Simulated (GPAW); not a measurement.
**VSi2P4 monolayer: simulated STM images**

The cell holds 7 atoms: 4 P, 2 Si and 1 V. Its edges and angles: a = 3.484 Å, b = 3.484 Å, c = 23.328 Å, α = 90.0°, β = 90.0°, γ = 120.0°. Vacuum lies along c.

| Quantity | Value |
| --- | --- |
| method | GPAW, PAW setups; slab in vacuum (and 1 further level or step) |
| program | GPAW 26.7.0 |
| settings of one run | mode pw, cutoff 400 eV, PBE, k mesh (9, 9), fermi-dirac smearing, smearing width 0.05 eV, nbands 200, dipole on, probe 4.8 Å, height 3.5 Å, vac 7 Å, STM (-0.5, 0.5) V, collinear spin, starting moments 0 0 0 1 0 0 0 μB |
| cost | 3 runs, 25 min in all on 1 thread of Intel Xeon 6975P-C (Granite Rapids), shared host (the runs of this entry) |
| notes | One magnetic start was tried; another order may lie lower. The layer’s cell and atoms come from the relaxation; spin-orbit coupling and temperature are left out. |
| work function, both faces | 5.43 eV |
| dipole along the normal | 1.3e-4 e Å |
| corrugation at -0.5 V | 0.168 Å |
| corrugation at 0.5 V | 0.256 Å |

The corrugation at constant current is largest at 0.5 V, where the tip height varies by 0.26 Å over the cell. Negative sample bias images filled states, positive bias empty ones. The images are of Tersoff-Hamann type: an s-wave tip, no tip-sample forces, heights closer than in a microscope.

[Hosts, paths, dates, database ids (printed as entryN), source tags and the programs' standing remarks are cut or masked in the printed files.]
